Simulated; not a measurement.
# Te2Mo monolayer (2H): vibrational entropy S against temperature, fitted and tested on a withheld row

System: Te2Mo monolayer (2H), 1 Mo and 2 Te in the cell. Cell as run: a = 3.491, b = 3.491, c = 31.000 Å, angles 90.0, 90.0, 120.0°, 3 atoms. From the study “Te2Mo monolayer (2H): phonons and vibrational spectra”.

Method: DFT PBEsol, scalar-relativistic, plane waves, PAW. Settings shared by all rows: cutoff 420 eV, 12×12×1 k-mesh, 4×4×1 q-mesh, fixed occupations. Values taken over the cell's volume include its vacuum. The program's warnings: phonon interpolation lacks quadrupole term and symmetry narrowed by fft grid. Without the field, the optical modes at Γ span 118 to 295 cm⁻¹. In a sheet or slab the interpolated bending branch near Γ is rough, since the rotational sum rule isn't imposed. Spin-orbit coupling is left out, which can matter for the heavy elements here. The starting cell was built on a prototype and not taken from a measurement. These are harmonic frequencies at zero temperature: anharmonic shifts, linewidths and thermal expansion are left out.

Harmonic thermodynamic functions per atom, from the density of states. Interpolated from a 4×4×1 q mesh.

The table, with one value held back:

| temperature (K) | vibrational entropy S (J/mol-atom/K) |
| --- | --- |
| 0 | 0.00 |
| 100 | 12.90 |
| 200 | 26.43 |
| 300 | 35.69 |
| 400 | ? |
| 500 | 47.97 |
| 600 | 52.44 |
| 700 | 56.23 |
| 800 | 59.53 |
| 900 | 62.44 |
| 1000 | 65.05 |

Q: Fit the rows given and predict the vibrational entropy S at temperature = 400 K.

**Law.** At high temperature the harmonic entropy is S = 3R [ln(T/θ₀) + 1] + b/T², with kθ₀ the geometric mean of ħω, so S − 3R ln T is a straight line in 1/T² (3R = 24.943 J/(mol K), T in K). Only rows from 300 K up are used. In symbols, S − 3R ln T = c0 + c1 (10⁴/T²), with vibrational entropy S in J/mol-atom/K.

**Fit.** Least squares on 7 rows: the means are 0.0338953 for 10⁴/T² and -107.088 for S − 3R ln T; the sums about the means are Sxx = 0.00758787 and Sxy = 0.0500364. So c1 = Sxy/Sxx = 6.5943 and c0 = -107.088 − c1 × 0.0338953 = -107.312.

| temperature (K) | 10⁴/T² | S − 3R ln T | computed | fit | computed − fit |
| --- | --- | --- | --- | --- | --- |
| 300 | 0.11111 | -106.5817 | 35.69 | 35.692 | -0.002 |
| 500 | 0.04 | -107.0435 | 47.97 | 47.965 | 0.005 |
| 600 | 0.027778 | -107.1212 | 52.44 | 52.432 | 0.008 |
| 700 | 0.020408 | -107.1762 | 56.23 | 56.229 | 0.001 |
| 800 | 0.015625 | -107.2069 | 59.53 | 59.528 | 0.002 |
| 900 | 0.012346 | -107.2349 | 62.44 | 62.444 | -0.004 |
| 1000 | 0.01 | -107.2529 | 65.05 | 65.057 | -0.007 |

The intercept is 3R (1 − ln θ₀), so θ₀ = exp(1 − c0/3R) = 201 K, or 140 cm⁻¹.

**Prediction.** At temperature = 400 K, 10⁴/T² = 0.0625, the fit gives S − 3R ln T = -106.8999, so the law predicts 42.548 J/mol-atom/K. The computed value is 42.56 J/mol-atom/K, 0.012 above the prediction (under 0.1 % of it). The row lies between fitted rows, so this is an interpolation.

Run time: 4.5 min on 8 threads of AMD EPYC 7R43 (Zen 3), shared host (DFPT phonons, PBEsol, Te2Mo, 3 atoms, k-mesh 12×12×1, cutoff 420 eV, q-mesh 4×4×1).

[Hosts, paths, dates, database ids (printed as entryN), source tags and the programs' standing remarks are cut or masked in the printed files.]
